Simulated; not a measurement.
# Phonons of Os-Re stack of (100) layers

Question: is the lattice of Os-Re stack of (100) layers stable, and if so, what are its coupling constant and resistivity?

Method: DFT PBEsol, scalar-relativistic, plane waves, PAW; PAW set soft_1.

Report form: the programs' logs are mostly left out.

## 1. Set-up

The cell holds 2 atoms: 1 Os and 1 Re. Cell: a = 2.750 Å, b = 2.750 Å, c = 12.944 Å, α = 90.0°, β = 90.0°, γ = 90.0°. Vacuum lies along c.

## 2. Rough relaxation

The start is far from rest, so a relaxation with loose thresholds does the first part.

Contents of input.yaml:

```yaml
crystal:
  lattice:
    - [2.74983, 0.0, 0.0]
    - [0.0, 2.74983, 0.0]
    - [0.0, 0.0, 12.94442]
  atoms:
    - { symbol: Os, position: [0.0, 0.0, 0.4248935] }
    - { symbol: Re, position: [0.5, 0.5, 0.5751065] }
  periodic: [true, true, false]
kpoints:
  mp_grid: { grid: [8, 8, 1] }
hamiltonian:
  xc: pbesol
  pseudopotentials: { kind: paw, paw: { folder: soft_1 }, xc_functional: pbe }
scf:
  occupations: { method: gaussian, width: 0.1 }
output:
  forces: true
  stress: true
  eigenvalues: true
relax:
  adjacent_minimum: "off"
  f_tol: 0.05
  max_steps: 80
  cell: { stress_2d_tol: 0.02 }
```

On the command line:

```console
dft run input.yaml --threads 4 --pin off --max-ram 20480MiB --backend cpu --events-out ev --progress --plain --runs-dir out
```

The job ended after 27 s (4 threads of Arm Neoverse V1, shared host; peak memory 0.49 GiB; 1.7 min of CPU time).

Step by step:

```
step  energy less that of the first step (eV)  largest force component (eV/Å)  volume (Å³)
   1                                   0.0000                          2.9967       209.37
   2                                  -0.5683                          1.5753       200.92
   3                                  -0.6336                          0.7220       204.47
   4                                  -0.6630                          0.2435       205.46
   5                                  -0.6704                          0.3601       210.12
   6                                  -0.6780                          0.2315       212.41
   7                                  -0.6806                          0.0352       213.95
   8                                  -0.6806                          0.0238       214.11
  9*                                  -0.6810                          0.0234       214.11
  10                                  -0.6810                          0.0004       214.04
 11*                                  -0.6810                          0.0004       214.04
```

Relaxation steps marked * repeat the geometry before them on a plane-wave basis chosen anew for their cell, so energy and pressure can jump there.

Forces are held to the 8 operations that the run works with; a distortion that breaks them can't arise in this run.

```
cell as run  before  after  change
      a (Å)   2.750  2.780  +1.1 %
      b (Å)   2.750  2.780  +1.1 %
```

The atoms that moved most (Å, along periodic axes as changes of fractional coordinates times the final cell, across vacuum about the mean position):

```
atom     dx     dy      dz  length
 Os1  0.000  0.000   0.211   0.211
 Re2  0.000  0.000  -0.211   0.211
```

The relaxed structure:

```
Os Re
1.0
     2.78033    0.00000    0.00000
     0.00000    2.78033    0.00000
     0.00000    0.00000   27.68884
Os Re
1 1
Direct
  0.00000 0.00000 0.20625
  0.50000 0.50000 0.26125
```

This step gave:

- metallic on mesh: yes
- gap on the k-mesh: 0 eV

The relaxation ends with a largest force component of 4.0e-4 eV/Å.

## 3. Relaxation

The structure is brought to rest under this functional.

input.yaml, the sections that differ from step 2:

```yaml
crystal:
  lattice:
    - [2.7803297421, 0.0, 0.0]
    - [0.0, 2.7803297421, 0.0]
    - [0.0, 0.0, 27.6888403229]
  atoms:
    - { symbol: Os, position: [0.0, 0.0, 0.2062497394] }
    - { symbol: Re, position: [0.5, 0.5, 0.2612461849] }
  periodic: [true, true, false]
kpoints:
  mp_grid: { grid: [10, 10, 1] }
output:
  forces: true
  stress: true
  eigenvalues: true
  write_density: true
  write_potential: true
  elf: true
  volumetric_format: npy
relax:
  adjacent_minimum: "off"
  f_tol: 0.005
  max_steps: 80
  cell: { stress_2d_tol: 0.02 }
# hamiltonian, scf: as in step 2
```

Wall time 22 s (4 threads); peak memory 0.53 GiB.

Relaxation path:

```
step  energy less that of the first step (eV)  largest force component (eV/Å)  volume (Å³)
   1                                   0.0000                          0.2315       214.04
   2                                  -0.0267                          0.4994       218.33
   3                                  -0.0272                          0.6139       223.11
   4                                  -0.0372                          0.0466       221.08
   5                                  -0.0372                          0.0001       221.12
   6                                  -0.0378                          0.0007       221.12
```

The log counts 1 steps on a newly chosen plane-wave basis, not all of them marked here; energy and pressure can jump at such steps.

```
cell as run  before  after  change
      a (Å)   2.780  2.826  +1.6 %
      b (Å)   2.780  2.826  +1.6 %
```

The atoms that moved most (Å, along periodic axes as changes of fractional coordinates times the final cell, across vacuum about the mean position):

```
atom     dx     dy      dz  length
 Os1  0.000  0.000   0.038   0.038
 Re2  0.000  0.000  -0.038   0.038
```

Final coordinates:

```xyz
2
Lattice="2.8259 0.0000 0.0000 0.0000 2.8259 0.0000 0.0000 0.0000 27.6888" Properties=species:S:1:pos:R:3
Os    0.0000    0.0000    5.7487
Re    1.4130    1.4130    7.1958
```

ELF in the ca plane at fractional y = 0.000, with atoms of Os within 0.2 Å of it. It is the smooth field of the valence electrons, not physical close to the nuclei.

Values, 5 rows by 16 columns, each cell a mean:
```
0.00 0.00 0.01 0.07 0.18 0.55 0.45 0.33 0.22 0.14 0.03 0.00 0.00 0.00 0.00 0.00
0.00 0.00 0.02 0.09 0.24 0.36 0.33 0.40 0.35 0.18 0.04 0.00 0.00 0.00 0.00 0.00
0.00 0.00 0.02 0.10 0.29 0.39 0.33 0.43 0.43 0.20 0.04 0.00 0.00 0.00 0.00 0.00
0.00 0.00 0.01 0.08 0.21 0.43 0.38 0.37 0.30 0.17 0.04 0.00 0.00 0.00 0.00 0.00
0.00 0.00 0.01 0.06 0.17 0.53 0.45 0.31 0.20 0.14 0.03 0.00 0.00 0.00 0.00 0.00
```
Columns run along c (16.0 Å, from fractional 0.00 to 0.58 of the cell), rows up along a (2.8 Å). Atoms in or near the plane, at fractional coordinates: Os at (0.21, 0.00).

Electrostatic potential energy in the ca plane at fractional y = 0.000, with atoms of Os within 0.2 Å of it. With pseudopotentials it is smooth inside the atoms' cores, unlike the true potential.

Ten even steps from '0' (-60 eV) to '9' (0 eV), each cell a mean:
```
99999999999986100048999999999999999999999999
99999999999997410378999999999999999999999999
99999999999999866788899999999999999999999999
99999999999999988888899999999999999999999999
99999999999999887888899999999999999999999999
99999999999998633588999999999999999999999999
99999999999987200168999999999999999999999999
99999999999985000048999999999999999999999999
```
Columns run along c (16.0 Å, from fractional 0.00 to 0.58 of the cell; values clipped at the 3rd and 97th percentile), rows up along a (2.8 Å). Atoms in or near the plane, at fractional coordinates: Os at (0.21, 0.00).

Valence density in the ca plane at fractional y = 0.000, with atoms of Os within 0.2 Å of it. It is the smooth field of the valence electrons, not physical close to the nuclei.

Values in e/Å³, 5 rows by 16 columns, each cell a mean:
```
0.0 0.0 0.0 0.0 0.2 4.6 3.1 0.2 0.1 0.0 0.0 0.0 0.0 0.0 0.0 0.0
0.0 0.0 0.0 0.0 0.1 0.9 0.7 0.3 0.1 0.0 0.0 0.0 0.0 0.0 0.0 0.0
0.0 0.0 0.0 0.0 0.1 0.4 0.4 0.4 0.1 0.0 0.0 0.0 0.0 0.0 0.0 0.0
0.0 0.0 0.0 0.0 0.1 1.8 1.3 0.3 0.1 0.0 0.0 0.0 0.0 0.0 0.0 0.0
0.0 0.0 0.0 0.0 0.2 5.7 3.8 0.2 0.1 0.0 0.0 0.0 0.0 0.0 0.0 0.0
```
Columns run along c (16.0 Å, from fractional 0.00 to 0.58 of the cell), rows up along a (2.8 Å). Atoms in or near the plane, at fractional coordinates: Os at (0.21, 0.00).

The relaxation ends with a largest force component of 7.3e-4 eV/Å.

## 4. Tight relaxation

Phonons are second derivatives about the minimum, so the remaining forces must be small: the thresholds are tightened.

input.yaml, the sections that differ from step 3:

```yaml
crystal:
  lattice:
    - [2.825902549, 0.0, 0.0]
    - [0.0, 2.825902549, 0.0]
    - [0.0, 0.0, 27.6888403229]
  atoms:
    - { symbol: Os, position: [0.0, 0.0, 0.2076162931] }
    - { symbol: Re, position: [0.5, 0.5, 0.2598796312] }
  periodic: [true, true, false]
scf:
  occupations: { method: methfessel_paxton, width: 0.2 }
relax:
  adjacent_minimum: "off"
  f_tol: 0.001
  max_steps: 60
  cell: { stress_2d_tol: 0.002 }
# kpoints, hamiltonian, output: as in step 3
```

Wall time 16 s (4 threads); peak memory 0.53 GiB.

Little changed from the start: no atom moved by 0.005 Å and no cell edge by 0.1 %.

Valence density in the ca plane at fractional y = 0.000, with atoms of Os within 0.2 Å of it. It is the smooth field of the valence electrons, not physical close to the nuclei.

Values in e/Å³, 5 rows by 16 columns, each cell a mean:
```
0.0 0.0 0.0 0.0 0.2 4.6 3.1 0.2 0.1 0.0 0.0 0.0 0.0 0.0 0.0 0.0
0.0 0.0 0.0 0.0 0.1 0.9 0.7 0.3 0.1 0.0 0.0 0.0 0.0 0.0 0.0 0.0
0.0 0.0 0.0 0.0 0.1 0.4 0.4 0.4 0.1 0.0 0.0 0.0 0.0 0.0 0.0 0.0
0.0 0.0 0.0 0.0 0.1 1.8 1.3 0.3 0.1 0.0 0.0 0.0 0.0 0.0 0.0 0.0
0.0 0.0 0.0 0.0 0.2 5.7 3.8 0.2 0.1 0.0 0.0 0.0 0.0 0.0 0.0 0.0
```
Columns run along c (16.0 Å, from fractional 0.00 to 0.58 of the cell), rows up along a (2.8 Å). Atoms in or near the plane, at fractional coordinates: Os at (0.21, 0.00).

Electrostatic potential energy in the ca plane at fractional y = 0.000, with atoms of Os within 0.2 Å of it. With pseudopotentials it is smooth inside the atoms' cores, unlike the true potential.

Ten even steps from '0' (-60 eV) to '9' (0 eV), each cell a mean:
```
99999999999986100048999999999999999999999999
99999999999997410378999999999999999999999999
99999999999999866788899999999999999999999999
99999999999999988888899999999999999999999999
99999999999999887888899999999999999999999999
99999999999998633588999999999999999999999999
99999999999987200168999999999999999999999999
99999999999985000048999999999999999999999999
```
Columns run along c (16.0 Å, from fractional 0.00 to 0.58 of the cell; values clipped at the 3rd and 97th percentile), rows up along a (2.8 Å). Atoms in or near the plane, at fractional coordinates: Os at (0.21, 0.00).

ELF in the ca plane at fractional y = 0.000, with atoms of Os within 0.2 Å of it. It is the smooth field of the valence electrons, not physical close to the nuclei.

Ten even steps from '0' (0.00) to '9' (0.60), each cell a mean:
```
00000000001225999955543332210000000000000000
00000000011234798766654433210000000000000000
00000000012345555456666653210000000000000000
00000000012356665556788754210000000000000000
00000000012345654456677654210000000000000000
00000000011234676556655543210000000000000000
00000000011224899866543332210000000000000000
00000000001125987855543332210000000000000000
```
Columns run along c (16.0 Å, from fractional 0.00 to 0.58 of the cell), rows up along a (2.8 Å). Atoms in or near the plane, at fractional coordinates: Os at (0.21, 0.00).

## 5. Lattice stability: q 2×2×1, k 6×6×1

Couplings are defined for a stable lattice alone, so phonons come first.

input.yaml, the sections that differ from step 4:

```yaml
crystal:
  lattice:
    - [2.8258898375, 0.0, 0.0]
    - [0.0, 2.8258898375, 0.0]
    - [0.0, 0.0, 27.6888403229]
  atoms:
    - { symbol: Os, position: [0.0, 0.0, 0.2076205383] }
    - { symbol: Re, position: [0.5, 0.5, 0.259875386] }
  periodic: [true, true, false]
kpoints:
  mp_grid: { grid: [6, 6, 1] }
output:
  eigenvalues: true
phonons:
  method: dfpt
  qmesh: [2, 2, 1]
  temperatures: { t_max: 1000, t_step: 50 }
  qpath:
    path: [[0.0, 0.0, 0.0], [0.0, 0.5, 0.0], [0.5, 0.5, 0.0], [0.0, 0.0, 0.0]]
    npoints: 10
# hamiltonian, scf: as in step 4
# relax: removed
```

It took 38 s on 4 threads; peak memory 0.78 GiB.

This step gave:

| Property | Result |
| --- | --- |
| zero point energy | 0.05585 eV/cell |
| share of imaginary modes in the plain interpolation between solved wavevectors | 0 |
| highest frequency, solved or plainly interpolated | 231.2 cm⁻¹ |

Solved on the 2×2×1 mesh alone; all other wavevectors are interpolated. Phonon branches along the path, in cm⁻¹:

```
  point  branch 1  branch 2  branch 3  branch 4  branch 5  branch 6
      Γ         0         0         0       173       223       223
halfway        48        67        72       199       202       228
      X        87        89       138       140       230       230
halfway       101       110       165       166       221       225
      M       125       125       178       196       214       214
halfway        82        92       106       206       212       216
      Γ         0         0         0       173       223       223
```

Lowest modes at the softest wavevector of the mesh. The modes at q = (0.000, 0.500, 0.000) (shares of kinetic energy by element, %):

```
mode  frequency (cm⁻¹)  Os %  Re %
   1              87.3    49    51
   2              89.0    43    57
   3             138.2   100     0
   4             140.1     0   100
   5             229.5    57    43
   6             229.6    51    49
```

Displacements in mode 1 (87.3 cm⁻¹), the largest set to 1, in the home cell:
```
Os1 0.00 0.00 0.96
Re2 0.00 1.00 0.00
```

Displacements in mode 4 (140.1 cm⁻¹), the largest set to 1, in the home cell:
```
Os1 0.00 0.00 0.00
Re2 1.00 0.00 0.00
```

The modes has structure finer than the step of the table below, so its rows give means over 5 cm⁻¹, whole bins alone (the curve runs from -10 to 248 cm⁻¹). Peaks (cm⁻¹: height): Os 89.0: 0.0272, 176.7: 0.0181, 220.6: 0.0585; Re 89.0: 0.0297, 191.3: 0.0184, 220.6: 0.0567.

Phonopy on the run's constants, 19x19x1 mesh, Gaussian sigma 2.0 cm⁻¹. The modes by wavenumber; means over each step; values in 1/cm⁻¹/cell:

```
wavenumber (cm⁻¹)       Os       Re
               -5   1.1e-4   1.1e-4
                0   6.3e-4   6.1e-4
                5   5.6e-4   5.4e-4
               10  0.00110  0.00107
               15  0.00322  0.00316
               20  0.00288  0.00285
               25  0.00349  0.00346
               30  0.00463  0.00461
               35  0.00487  0.00491
               40  0.00580  0.00589
               45  0.00586  0.00592
               50  0.00754  0.00780
               55  0.00696  0.00717
               60  0.00953  0.00987
               65  0.00907  0.00959
               70   0.0108   0.0114
               75   0.0139   0.0147
               80   0.0135   0.0145
               85   0.0206   0.0222
               90   0.0258   0.0283
               95   0.0195   0.0217
              100   0.0179   0.0196
              105   0.0153   0.0169
              110   0.0134   0.0150
              115   0.0136   0.0151
              120   0.0116   0.0130
              125  0.00813  0.00898
              130  0.00456  0.00442
              135  0.00532  0.00499
              140  0.00490  0.00499
              145  0.00455  0.00509
              150  0.00683  0.00713
              155  0.00465  0.00455
              160  0.00798  0.00720
              165  0.00777  0.00644
              170  0.00917  0.00641
              175   0.0158  0.00981
              180   0.0130  0.00994
              185   0.0113   0.0132
              190   0.0134   0.0176
              195   0.0146   0.0177
              200   0.0137   0.0135
              205   0.0149   0.0142
              210   0.0175   0.0165
              215   0.0410   0.0384
              220   0.0562   0.0541
              225   0.0508   0.0470
              230   0.0287   0.0251
              235  0.00324  0.00280
              240   1.2e-5   1.1e-5
              245        0        0
```

No LO-TO term; unit eigenvectors of the mass-weighted matrix. Modes at Γ, with each element's share of the kinetic energy:

```
mode  frequency (cm⁻¹)  symmetry  Os %  Re %
   1               0.0   unnamed    51    49
   2               0.0   unnamed    51    49
   3               0.0   unnamed    51    49
   4             172.7        A1    49    51
   5             222.7         E    49    51
   6             222.7         E    49    51
```

Displacements in mode 4 (172.7 cm⁻¹), the largest set to 1:
```
Os1  0.00  0.00 -0.98
Re2  0.00  0.00  1.00
```

Displacements in mode 5 (222.7 cm⁻¹), the largest set to 1:
```
Os1 -0.98  0.00  0.00
Re2  1.00  0.00  0.00
```

Among the solved wavevectors the lowest mode, translations apart, is 87.3 cm⁻¹, so these are real on this k mesh.

## 6. Coupling and resistivity: q 2×2×1, k 8×8×1, scattering 12×12×1

Phonons, couplings and the Boltzmann equation in one run.

input.yaml: that of step 5 with these lines changed.

```diff
@@ -10,3 +10,3 @@
 kpoints:
-  mp_grid: { grid: [6, 6, 1] }
+  mp_grid: { grid: [8, 8, 1] }
 hamiltonian:
@@ -25 +25,4 @@
     npoints: 10
+  electrical_resistivity:
+    mesh: [12, 12, 1]
+    temperatures: [20.0, 50.0, 77.0, 100.0, 150.0, 200.0, 300.0, 400.0, 600.0, 800.0]
```

The job ended after 57 s (4 threads; peak memory 0.82 GiB).

The run ended with an error.

The program's message: “electrical resistivity: the mode of lowest frequency at the wavevector [0.1667, 0.1667, 0.0000] is imaginary, -14.75 cm⁻¹ (written negative): every mode at the wavevectors of the force constants' own …”

The run stops because a mode is imaginary on the scattering mesh, where no scattering rate is defined; denser k meshes, other smearings and, between solved wavevectors, finer q meshes show whether the instability is real.

## 7. Coupling and resistivity: q 4×4×1, k 12×12×1, scattering 20×20×1

The next rung changes the q mesh, which sets the reach of the force constants and couplings; the k mesh of the density and its response; the scattering mesh, which samples the Fermi surface.

input.yaml: that of step 6 with these lines changed.

```diff
@@ -10,3 +10,3 @@
 kpoints:
-  mp_grid: { grid: [8, 8, 1] }
+  mp_grid: { grid: [12, 12, 1] }
 hamiltonian:
@@ -20,3 +20,3 @@
   method: dfpt
-  qmesh: [2, 2, 1]
+  qmesh: [4, 4, 1]
   temperatures: { t_max: 1000, t_step: 50 }
@@ -26,3 +26,3 @@
   electrical_resistivity:
-    mesh: [12, 12, 1]
+    mesh: [20, 20, 1]
     temperatures: [20.0, 50.0, 77.0, 100.0, 150.0, 200.0, 300.0, 400.0, 600.0, 800.0]
```

Run time: 6.5 min. Hardware: 4 threads; peak memory 2.5 GiB.

The run ended with an error.

The program's message: “electrical resistivity: the phonon self-energy gives or leaves a mode of imaginary frequency on the scattering mesh, on its own coarse k mesh or nearer the zone's centre than that mesh's first points: …”

The self-energy step leaves a mode imaginary somewhere between the solved wavevectors, and the run stops; that can be an artefact of the interpolation at long waves.

## 8. Resistivity: phonons by Fourier interpolation alone

The run is repeated with Fourier-interpolated phonons, which need no self-energy step.

input.yaml: that of step 7 with these lines changed.

```diff
@@ -28 +28,2 @@
     temperatures: [20.0, 50.0, 77.0, 100.0, 150.0, 200.0, 300.0, 400.0, 600.0, 800.0]
+  electron_occupations: "off"
```

Elapsed: 5.3 min, on 4 threads; peak memory 1.6 GiB.

The run ended with an error.

The program's message: “electrical resistivity: the mode of lowest frequency at the wavevector [0.1000, 0.1000, 0.0000] is imaginary, -10.52 cm⁻¹ (written negative): every mode at the wavevectors of the force constants' own …”

The run stops because a mode is imaginary on the scattering mesh, where no scattering rate is defined; denser k meshes, other smearings and, between solved wavevectors, finer q meshes show whether the instability is real.

## 9. Summary of results

| Quantity | Value |
| --- | --- |
| phonon run of the rows without a label of their own | PBEsol, q 2×2×1, k 6×6×1 |
| softest mode on the q mesh | 87.3 cm⁻¹ at q = (0, 0.5, 0) |
| highest frequency, solved or plainly interpolated | 231 cm⁻¹ |

In words: No coupling constant or resistivity was obtained: the scattering run stopped at an imaginary mode. Spin–orbit coupling, left out here, matters for Os and Re. The PAW files were made for PBE; under other functionals the run regenerates their frozen core. The structure was built by hand as an ordered model, and its stability against other phases was not tested.

[Logs are printed without paths, hosts, clocks, repeated set-up lines and the standing remarks that a program may print on its own settings, such as how far it seeks lower states.]

[Hosts, paths, dates, database ids (printed as entryN), source tags and the programs' standing remarks are cut or masked in the printed files.]
